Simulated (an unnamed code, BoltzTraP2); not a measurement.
**Band extrema and thermoelectric coefficients of GeCl2 (invented, CdI2 type)**

Wanted: the gap, valleys, effective masses and constant-relaxation-time transport of GeCl2 (invented, CdI2 type).

Calculated with the unnamed code; DFT PBEsol, scalar-relativistic, plane waves, PAW.

## Step 1: Starting point

The structure is trigonal, space group P-3m1 (No. 164). The conventional cell has a = 3.592 Å, b = 3.592 Å, c = 6.233 Å, α = 90.00°, β = 90.00°, γ = 120.00°. Ge has 6 Cl at 2.54 Å nearest. Nearest to Cl lie 3 Ge at 2.54 Å. Farther neighbours and most contacts between anions are not listed.

As a file:

```cif
data_structure
_symmetry_space_group_name_H-M 'P 1'
_symmetry_Int_Tables_number 1
_cell_length_a 3.5921
_cell_length_b 3.5921
_cell_length_c 6.2329
_cell_angle_alpha 90.000
_cell_angle_beta 90.000
_cell_angle_gamma 120.000
_cell_volume 69.65
loop_
_atom_site_label
_atom_site_type_symbol
_atom_site_fract_x
_atom_site_fract_y
_atom_site_fract_z
_atom_site_occupancy
Ge1 Ge 0.00000 0.00000 0.00000 1
Cl2 Cl 0.33333 0.66667 0.23528 1
Cl3 Cl 0.66667 0.33333 0.76472 1
```

## Step 2: A first look on a coarse mesh

A coarse mesh with broad smearing shows cheaply whether there is a gap and how far the cell is from rest. The later settings follow from it.

Input file input.yaml:

```yaml
crystal:
  lattice:
    - [3.5921, 0.0, 0.0]
    - [-1.79605, 3.11085, 0.0]
    - [0.0, 0.0, 6.23294]
  atoms:
    - { symbol: Ge, position: [0.0, 0.0, 0.0] }
    - { symbol: Cl, position: [0.333333, 0.666667, 0.235277] }
    - { symbol: Cl, position: [0.666667, 0.333333, 0.764723] }
kpoints:
  mp_grid: { grid: [6, 6, 4] }
hamiltonian:
  xc: pbesol
scf:
  occupations: { method: gaussian, width: 0.1 }
output:
  forces: true
  stress: true
  eigenvalues: true
```

Command:

```sh
$ dft run input.yaml --threads 2 --pin off --max-ram 5120MiB --backend cpu --events-out ev --progress --plain --runs-dir out
```

Numbers of over 12 decimals in the logs are rounded to 6 here.

The log of the run:

```text
Warning: the atoms were moved onto the symmetric positions of the space group found under crystal.symmetry.tolerance 1.0e-5 (fractional; no operation is sought that the atoms, as they stand in a round, miss by more than twice it, and no atom is moved by as much as it), and the run uses the moved positions. Before a round's move an operation carried an atom to 3.59e-6 Å from where it should land, the largest such dist [...]
Engine: dft, aarch64-unknown-linux-gnu
Pseudopotentials: kind: paw
Pseudopotential: Ge, paw, valence charge 14, recommended cutoff 420 eV (normal), Ge.paw
Pseudopotential: Cl, paw, valence charge 7, recommended cutoff 420 eV (normal), Cl.paw
Functional definition: PBEsol
  exchange = pbesol_x
  correlation = pbesol_c
Crystal: 3 atoms, lattice volume = 69.650 Å³
Basis set: ecut = 420 eV, 1305 PW (Γ), exchange–correlation on 50×50×90 points (8 copies of the dense FFT grid, shifted against one another)
Bands: 18, of which v1, the nominal top of the filled ones, is band 14 counted from 1 (13 counted from 0)
Symmetry: 12 space group operations
Space group: P-3m1 (ITA 164), of the structure as read, at distance tolerance 4.1e-5 Å
k-points: 24 of 144
Non-local potential: Ge, projectors of the file, l = 0: 2, l = 1: 2, l = 2: 3, l = 3: 1
Non-local potential: Cl, projectors of the file, l = 0: 2, l = 1: 2, l = 2: 2
PAW form: soft (Blöchl's): semilocal exchange-correlation on the pseudo side does not see the compensation charge
PAW frozen core: Ge, regenerated for the run's functional, and the local potential with it (the file was generated under x = pbe(κ = 0.804, μ = 0.219515), c = pbe(β = 0.066725))
PAW frozen core: Cl, regenerated for the run's functional, and the local potential with it (the file was generated under x = pbe(κ = 0.804, μ = 0.219515), c = pbe(β = 0.066725))
PAW one-centre angular grid: Ge, 590 points (default); XC on 64 Gauss nodes
PAW one-centre angular grid: Cl, 110 points (default); XC on 64 Gauss nodes
Initial density: superposition of atomic densities (neutral atoms: chi_scale 0, normalization atom), corrected by the library's trained network
Initial wavefunctions: pseudopotential atomic-orbital guess
Functional: x = pbesol(κ = 0.804, μ = 0.123457), c = pbesol(β = 0.046)
SCF iter   1: F=—  HF=-6377.116719 eV  |F-HF|=—  |Δ(HF+E_count)|=         —  Δρ=5.46e-3  dr2=3.38e-2  ethr=1.77e-3  ⟨swp⟩=5.8  Hψ=2206  notcnv=0
preconditioner: auto → Resta (q_TF=auto, 2.344 Å⁻¹)  ε∞=2.8  [insulator: Δε(μ)=2.311 eV  Ē_g=17.567 eV  σ=0.100 eV  W_gap=1.00  n_scr=22 (ndim 8)  ℏωp=23.5 eV  f_vac=0.121  D(μ)=0.00/eV (n_scr^D=0)  ε∞_Penn≈2.8]
SCF iter   2: F=—  HF=-6377.106277 eV  |F-HF|=—  |Δ(HF+E_count)|=   1.04e-2  Δρ=1.62e-3  dr2=1.73e-3  ethr=1.21e-4  ⟨swp⟩=2.3  Hψ=730  notcnv=0
SCF iter   3: F=—  HF=-6377.106060 eV  |F-HF|=—  |Δ(HF+E_count)|=   2.17e-4  Δρ=5.74e-4  dr2=1.49e-4  ethr=6.18e-6  ⟨swp⟩=3.0  Hψ=774  notcnv=0
SCF iter   4: F=—  HF=-6377.106121 eV  |F-HF|=—  |Δ(HF+E_count)|=   6.06e-5  Δρ=1.87e-4  dr2=1.47e-5  ethr=5.32e-7  ⟨swp⟩=2.0  Hψ=765  notcnv=0
SCF iter   5: F=—  HF=-6377.106125 eV  |F-HF|=—  |Δ(HF+E_count)|=   4.23e-6  Δρ=3.65e-5  dr2=8.50e-7  ethr=5.24e-8  ⟨swp⟩=2.0  Hψ=763  notcnv=0
SCF iter   6: F=-6377.106127 eV  HF=-6377.106127 eV  |F-HF|=2.56e-7  |Δ(HF+E_count)|=   1.67e-6  Δρ=1.14e-5  dr2=9.49e-8  ethr=3.57e-10  ⟨swp⟩=6.9  Hψ=2053  notcnv=0
SCF 1 converged in 6 iterations: F = -6377.106127 eV  dr2 = 9.49e-8
  greatest PAW one-centre occupation: 0.999 electrons in one spin orbital (limit 2), on the Ge atom at site 0 (counted from 0), in its partial waves of l = 2
SCF converged after 6 iterations
Free energy (F): -6377.106127 eV
Harris-Foulkes:  -6377.106127 eV  (|F-HF|=2.56e-7)
Internal energy: -6377.106127 eV  (E = F + TS)
E sigma→0 (E₀):  -6377.106127 eV
Fermi energy:    5.988909 eV
--- Per-component energies (eV) ---
  E_band       = -221.012050
  E_kinetic    = 434.021534
  E_local      = -3570.686887  (includes V_loc(G=0)·N_el)
  E_nonlocal   = 471.716521
  E_hartree    = 1522.265351
  E_xc         = -288.028051
  E_vxc        = -308.552181  (∫ρ·V_xc dr)
  E_paw        = -3254.101943  (= ΣΔE_a)
  E_vpaw       = -292.049870  (= ΣTr[D̂ρ^β])
  E_aug_tail   = 0.000506  (compensation charges beyond the density's cutoff)
  E_ewald      = -1693.367958
  E_core_change = 1.074800  (= ΣΔE_core)
  E_smearing   = -0.000000  (= −TS)
  E_closure    = -0.000000  (closes the sum)
  Σ components = -6377.106127   (vs F -6377.106127, Δ=0.00e0)
--- Forces (eV/Å), atoms counted from 1 ---
  atom   1  Ge    -0.00000000    -0.00000000     0.00000000
  atom   2  Cl     0.00000000    -0.00000000     0.91936609
  atom   3  Cl     0.00000000     0.00000000    -0.91936609
  max |Σ_I F_I| component: 7.40e-17 eV/Å
--- Stress (GPa, compression-positive) ---
        8.988273       0.000000       0.000000
       -0.000000       8.988273      -0.000000
        0.000000      -0.000000       6.345174
  P = ⅓ Tr σ = 8.1072 GPa (81.072 kbar)
--- Band table (eV; the first three rows and the last of 24) ---
  k-point 0: bands = [... 10 lower, 2.2140, 2.2692, 2.2692, 3.8560, 7.2920, 8.8424, 8.8424, 12.3532]
  k-point 1: bands = [... 10 lower, 2.1916, 2.2958, 2.2958, 4.2987, 7.2354, 8.8048, 8.8048, 12.5589]
  k-point 2: bands = [... 10 lower, 2.1773, 2.3141, 2.3141, 4.6359, 7.1701, 8.7680, 8.7680, 12.8208]
  k-point 23: bands = [... 10 lower, 0.0056, 2.0189, 2.0189, 4.7273, 8.7607, 8.7607, 10.0529, 13.1524]
```

Wall time 1.3 s (2 threads of Arm Neoverse V2, shared host); peak memory 0.32 GiB; 2 s of CPU time.

A gap read on the k-mesh alone can miss the band edges.

This step gave:

| Quantity | Value |
| --- | --- |
| free energy | -6377.1061 eV |
| pressure | 8.107 GPa |
| energy per atom | -2125.7020 eV |
| volume per atom | 23.22 Å³ |
| VBM k | 0, 0.1667, -0.5 |
| CBM k | 0, 0, -0.5 |
| gap on the ground-state mesh | 2.370 eV |
| direct gap on the ground-state mesh | 2.534 eV |

Force by atom:

| atom | x (eV/Å) | y (eV/Å) | z (eV/Å) | size |
| --- | --- | --- | --- | --- |
| Ge1 | 0.000 | 0.000 | 0.000 | 0.000 |
| Cl2 | 0.000 | 0.000 | 0.919 | 0.919 |
| Cl3 | 0.000 | 0.000 | -0.919 | 0.919 |

The cell starts compressed (8.1 GPa), and the mesh shows a gap of 2.37 eV.

## Step 3: Rough relaxation

The start is far from rest, so a rough relaxation on the coarse mesh comes first.

input.yaml, as its differences from that of step 2:

```diff
@@ -19 +19,6 @@
   eigenvalues: true
+relax:
+  adjacent_minimum: "off"
+  f_tol: 0.05
+  max_steps: 80
+  cell: { stress_tol: 0.5 }
```

The log of the run:

```text
[...]
Crystal: 3 atoms, lattice volume = 69.650 Å³
Basis set: ecut = 420 eV, 1305 PW (Γ), exchange–correlation on 50×50×90 points (8 copies of the dense FFT grid, shifted against one another)
Bands: 18, of which v1, the nominal top of the filled ones, is band 14 counted from 1 (13 counted from 0)
Symmetry: 12 space group operations
[...]
k-points: 24 of 144
[...]
SCF iter   1: F=—  HF=-6377.116719 eV  |F-HF|=—  |Δ(HF+E_count)|=         —  Δρ=5.46e-3  dr2=3.38e-2  ethr=1.77e-3  ⟨swp⟩=5.8  Hψ=2206  notcnv=0
[...]
SCF iter   6: F=-6377.106127 eV  HF=-6377.106127 eV  |F-HF|=2.56e-7  |Δ(HF+E_count)|=   1.67e-6  Δρ=1.14e-5  dr2=9.49e-8  ethr=3.57e-10  ⟨swp⟩=6.9  Hψ=2053  notcnv=0
SCF 1 converged in 6 iterations: F = -6377.106127 eV  dr2 = 9.49e-8
[...]
relax step   1: F+E_penalty+E_count = -6377.10612713 eV  Δ(F+E_penalty+E_count) = +0.000e0 eV  max|allowed force component| = 9.194e-1 eV/Å  Δτ_max = 0.0000 Å  P = +8.107 GPa  Ω = 69.650 Å³  (6 SCF iters, dr2 threshold 1.00e-7 eV, accepted)
Crystal: 3 atoms, lattice volume = 76.978 Å³
Basis set: ecut = 420 eV, 1521 PW (Γ), exchange–correlation on 50×50×90 points (8 copies of the dense FFT grid, shifted against one another)
[...]
iter 1 solved again at ethr=4.49e-4 eV; its pass at ethr=3.10e-3 eV (dr2=1.26e-1 eV) is discarded
[...]
SCF iter   6: F=-6377.354440 eV  HF=-6377.354439 eV  |F-HF|=6.89e-7  |Δ(HF+E_count)|=   1.68e-5  Δρ=2.00e-5  dr2=2.57e-7  ethr=1.07e-9  ⟨swp⟩=5.0  Hψ=2358  notcnv=0
SCF 2 converged in 6 iterations: F = -6377.354440 eV  dr2 = 2.57e-7
relax step   2: F+E_penalty+E_count = -6377.35443966 eV  Δ(F+E_penalty+E_count) = -2.483e-1 eV  max|allowed force component| = 3.541e-3 eV/Å  Δτ_max = 0.0386 Å  P = +0.886 GPa  Ω = 76.978 Å³  energy of the carried Pulay correction = -4.585e-4 eV  (6 SCF iters, dr2 threshold 3.00e-7 eV, accepted)
Crystal: 3 atoms, lattice volume = 80.750 Å³
Basis set: ecut = 420 eV, 1581 PW (Γ), exchange–correlation on 50×50×90 points (8 copies of the dense FFT grid, shifted against one another)
[...]
SCF iter   6: F=-6377.366392 eV  HF=-6377.366391 eV  |F-HF|=3.78e-7  |Δ(HF+E_count)|=   3.69e-6  Δρ=1.36e-5  dr2=1.48e-7  ethr=1.07e-9  ⟨swp⟩=4.0  Hψ=2113  notcnv=0
SCF 3 converged in 6 iterations: F = -6377.366392 eV  dr2 = 1.48e-7
relax step   3: F+E_penalty+E_count = -6377.36639163 eV  Δ(F+E_penalty+E_count) = -1.195e-2 eV  max|allowed force component| = 5.326e-2 eV/Å  Δτ_max = 0.0597 Å  P = +0.198 GPa  Ω = 80.750 Å³  energy of the carried Pulay correction = -6.771e-4 eV  (6 SCF iters, dr2 threshold 3.00e-7 eV, accepted)
[...]
relax step   4: F+E_penalty+E_count = -6377.36699496 eV  Δ(F+E_penalty+E_count) = -6.033e-4 eV  max|allowed force component| = 7.712e-3 eV/Å  Δτ_max = 0.0121 Å  P = +0.033 GPa  Ω = 80.513 Å³  energy of the carried Pulay correction = -6.637e-4 eV  (5 SCF iters, dr2 threshold 1.77e-7 eV, accepted)
Basis set: ecut = 420 eV, 1557 PW (Γ), exchange–correlation on 54×54×90 points (8 copies of the dense FFT grid, shifted against one another)
[...]
SCF iter   7: F=-6377.368764 eV  HF=-6377.368764 eV  |F-HF|=7.22e-10  |Δ(HF+E_count)|=   1.93e-8  Δρ=6.45e-7  dr2=5.69e-10  ethr=1.07e-11  ⟨swp⟩=4.0  Hψ=1410  notcnv=0
SCF 5 converged in 7 iterations: F = -6377.368764 eV  dr2 = 5.69e-10
relax step   5: F+E_penalty+E_count = -6377.36876434 eV  Δ(F+E_penalty+E_count) = -1.769e-3 eV  max|allowed force component| = 7.592e-3 eV/Å  Δτ_max = 0.0000 Å  P = +0.081 GPa  Ω = 80.513 Å³  stress off target by 9.79e-2 GPa  SCF on the basis re-selected at this cell (its energy is not comparable with the rows above)  (7 SCF iters)
basis re-selected at this cell: Δ(F+E_penalty+E_count) = -1.769e-3 eV, ΔP = +0.048 GPa vs the last step (what re-selecting the basis moved, of the pressure what is left beyond the Pulay correction that the steps carried, after the strain that the cell walked since its last selection, with what the two solves' SCF thresholds leave and, on support functions, any second-order correction that the steps lacked; it is no measure of the basis error at this ecutwfc). The dense FFT grid was sized anew with the basis: this SCF ran on 27×27×45 points, the steps before it on 25×25×45, so part of this shift can come from that change (see relax.cell in the input reference). [rest of the remark cut]
SCF converged after 7 iterations
Free energy (F): -6377.368764 eV
[...]
Internal energy: -6377.368764 eV  (E = F + TS)
E sigma→0 (E₀):  -6377.368764 eV
Fermi energy:    3.994216 eV
[...]
--- Forces (eV/Å), atoms counted from 1 ---
  atom   1  Ge     0.00000000     0.00000000     0.00000000
  atom   2  Cl     0.00000000     0.00000000     0.00759249
  atom   3  Cl     0.00000000    -0.00000000    -0.00759249
  max |Σ_I F_I| component: 9.25e-17 eV/Å
--- Stress (GPa, compression-positive) ---
        0.097911      -0.000000       0.000000
       -0.000000       0.097911       0.000000
        0.000000       0.000000       0.047641
  P = ⅓ Tr σ = 0.0812 GPa (0.812 kbar)
--- Band table (eV; the first three rows and the last of 24) ---
  k-point 0: bands = [... 10 lower, 0.8157, 0.8157, 1.1428, 1.7591, 5.3061, 6.7650, 6.7650, 10.3589]
  k-point 1: bands = [... 10 lower, 0.7468, 0.8432, 0.8432, 2.1725, 5.2393, 6.7303, 6.7303, 10.6724]
  k-point 2: bands = [... 10 lower, 0.7330, 0.8616, 0.8616, 2.4299, 5.1692, 6.6964, 6.6964, 11.2365]
  k-point 23: bands = [... 10 lower, -0.8025, 0.9067, 0.9067, 2.8163, 7.0873, 7.0873, 7.7778, 11.7023]
--- Relaxed structure (4 steps of the walk, 4 accepted, 1 SCFs on fresh bases) ---
  F+E_penalty+E_count = -6377.36876434 eV   max|allowed force component| = 7.592e-3 eV/Å   (the final SCF, on the basis selected at the relaxed cell)
  cell:  # Å, volume = 80.5126 Å³
    - [3.847688, 0, 3.136260449144963e-17]
    - [-1.923844, 3.332196, -1.5681302245724815e-17]
    - [5.441976209410459e-17, 0, 6.279618]
  atoms:
    - { symbol: Ge, position: [0, 0, 0.0] }
    - { symbol: Cl, position: [0.333333, 0.666667, 0.233832] }
    - { symbol: Cl, position: [0.666667, 0.333333, 0.766168] }
```

Wall time 4.7 s (2 threads); peak memory 0.35 GiB.

The steps of the relaxation:

| step | energy less that of the first step (eV) | largest force component (eV/Å) | pressure (GPa) | volume (Å³) |
| --- | --- | --- | --- | --- |
| 1 | 0.0000 | 0.9194 | 8.11 | 69.65 |
| 2 | -0.2483 | 0.0035 | 0.89 | 76.98 |
| 3 | -0.2603 | 0.0533 | 0.20 | 80.75 |
| 4 | -0.2609 | 0.0077 | 0.03 | 80.51 |
| 5* | -0.2626 | 0.0076 | 0.08 | 80.51 |

Relaxation steps marked * repeat the geometry before them on a plane-wave basis chosen anew for their cell, so energy and pressure can jump there.

The run keeps the 12 symmetry operations that it works with, so distortions that break them were not tested.

| conventional cell, symmetrised | before | after | change |
| --- | --- | --- | --- |
| a (Å) | 3.592 | 3.848 | +7.1 % |
| b (Å) | 3.592 | 3.848 | +7.1 % |
| c (Å) | 6.233 | 6.280 | +0.7 % |
| volume (Å³/atom) | 23.22 | 26.84 | +15.6 % |

Final coordinates:

```
Ge Cl
1.0
     3.84769    0.00000    0.00000
    -1.92384    3.33220    0.00000
     0.00000    0.00000    6.27962
Ge Cl
1 2
Direct
  0.00000 0.00000 0.00000
  0.33333 0.66667 0.23383
  0.66667 0.33333 0.76617
```

Numbers from this step:

```
free energy                         : -6377.3688 eV
pressure                            : 0.08115 GPa
energy per atom                     : -2125.7896 eV
volume per atom                     : 26.84 Å³
VBM k                               : 0.3333, 0.3333, -0.5
gap on the ground-state mesh        : 2.353 eV
direct gap on the ground-state mesh : 2.739 eV
```

The relaxation ends with a largest force component of 0.0076 eV/Å and a pressure of 0.08 GPa.

## Step 4: Relaxation

Band edges move by tens of meV for each per cent of volume, so cell and ions are relaxed before anything is read from the bands.

Input file input.yaml:

```yaml
crystal:
  lattice:
    - [3.847688311, 0.0, 0.0]
    - [-1.9238441555, 3.3321958231, 0.0]
    - [0.0, 0.0, 6.2796180785]
  atoms:
    - { symbol: Ge, position: [0.0, 0.0, 0.0] }
    - { symbol: Cl, position: [0.3333333333, 0.6666666667, 0.2338318883] }
    - { symbol: Cl, position: [0.6666666667, 0.3333333333, 0.7661681117] }
kpoints:
  mp_grid: { grid: [9, 9, 6] }
hamiltonian:
  xc: pbesol
scf:
  occupations: { method: gaussian, width: 0.02 }
output:
  forces: true
  stress: true
  eigenvalues: true
relax:
  adjacent_minimum: "off"
  f_tol: 0.005
  max_steps: 80
  cell: { stress_tol: 0.05 }
```

The log of the run:

```text
[...]
Crystal: 3 atoms, lattice volume = 80.513 Å³
Basis set: ecut = 420 eV, 1557 PW (Γ), exchange–correlation on 54×54×90 points (8 copies of the dense FFT grid, shifted against one another)
Bands: 18, of which v1, the nominal top of the filled ones, is band 14 counted from 1 (13 counted from 0)
Symmetry: 12 space group operations
[...]
k-points: 62 of 486
[...]
--- Relaxed structure (2 steps of the walk, 2 accepted, 1 SCFs on fresh bases) ---
[...]
cell:  # Å, volume = 80.6815 Å³
    - [3.851464, 0, 4.76487236583302e-19]
    - [-1.925732, 3.335465, -2.38243618291651e-19]
    - [7.776507926851788e-19, 0.0, 6.280461]
  atoms:
    - { symbol: Ge, position: [0, 0, 0] }
    - { symbol: Cl, position: [0.333333, 0.666667, 0.233798] }
    - { symbol: Cl, position: [0.666667, 0.333333, 0.766202] }
[key lines of the parts left out:]
SCF converged after 7 iterations
Free energy (F): -6377.369200 eV
Fermi energy:    3.966657 eV
P = ⅓ Tr σ = -0.0068 GPa (-0.068 kbar)
```

The job ended after 7 s (2 threads; peak memory 0.4 GiB; 14 s of CPU time).

Little changed from the start: no atom moved by 0.005 Å and no cell edge by 0.1 %.

This step gave:

```yaml
free_energy: -6377.3692 eV
pressure: -0.006831 GPa
energy_per_atom: -2125.7897 eV
volume_per_atom: 26.89 Å³
direct_gap_on_the_ground_state_mesh: 2.742 eV
```

## Step 5: Tight relaxation

The runs that follow take small differences, which need a base closer to rest than an ordinary relaxation gives.

input.yaml, the sections that differ from step 4:

```yaml
crystal:
  lattice:
    - [3.8514637634, 0.0, 0.0]
    - [-1.9257318817, 3.3354654608, 0.0]
    - [0.0, 0.0, 6.2804608087]
  atoms:
    - { symbol: Ge, position: [0.0, 0.0, 0.0] }
    - { symbol: Cl, position: [0.3333333333, 0.6666666667, 0.2337975152] }
    - { symbol: Cl, position: [0.6666666667, 0.3333333333, 0.7662024848] }
scf:
  occupations: { method: fixed }
relax:
  adjacent_minimum: "off"
  f_tol: 0.001
  max_steps: 60
  cell: { stress_tol: 0.01 }
# kpoints, hamiltonian, output: as in step 4
```

The log of the run:

```text
[...]
Crystal: 3 atoms, lattice volume = 80.681 Å³
Basis set: ecut = 420 eV, 1581 PW (Γ), exchange–correlation on 54×54×90 points (8 copies of the dense FFT grid, shifted against one another)
Bands: 18, of which v1, the nominal top of the filled ones, is band 14 counted from 1 (13 counted from 0)
Symmetry: 12 space group operations
[...]
k-points: 62 of 486
[...]
k-point 61: bands = [... 10 lower, -0.8171, 0.8876, 0.8876, 2.7876, 7.0640, 7.0640, 7.7425, 11.6792]
--- Relaxed structure (3 steps of the walk, 3 accepted, 1 SCFs on fresh bases) ---
[...]
cell:  # Å, volume = 80.7176 Å³
    - [3.852139, 0, 0]
    - [-1.926070, 3.336051, 0]
    - [0, 0, 6.281069]
  atoms:
    - { symbol: Ge, position: [0, 0, 0] }
    - { symbol: Cl, position: [0.333333, 0.666667, 0.233613] }
    - { symbol: Cl, position: [0.666667, 0.333333, 0.766387] }
[key lines of the parts left out:]
SCF converged after 8 iterations
Free energy (F): -6377.369203 eV
Fermi energy:    2.787591 eV
P = ⅓ Tr σ = 0.0021 GPa (0.021 kbar)
```

Elapsed: 9.3 s, on 2 threads; peak memory 0.39 GiB.

Little changed from the start: no atom moved by 0.005 Å and no cell edge by 0.1 %.

This step gave:

```
pressure                            : 0.002054 GPa
volume per atom                     : 26.91 Å³
gap on the ground-state mesh        : 2.349 eV
direct gap on the ground-state mesh : 2.743 eV
```

[end of part 1 of 3]

[Launcher and loader lines and one remark on files are left out of these logs.]

[Logs are printed without paths, hosts, clocks, repeated set-up lines and the standing remarks that a program may print on its own settings, such as how far it seeks lower states.]

[Hosts, paths, dates, database ids (printed as entryN), source tags and the programs' standing remarks are cut or masked in the printed files.]
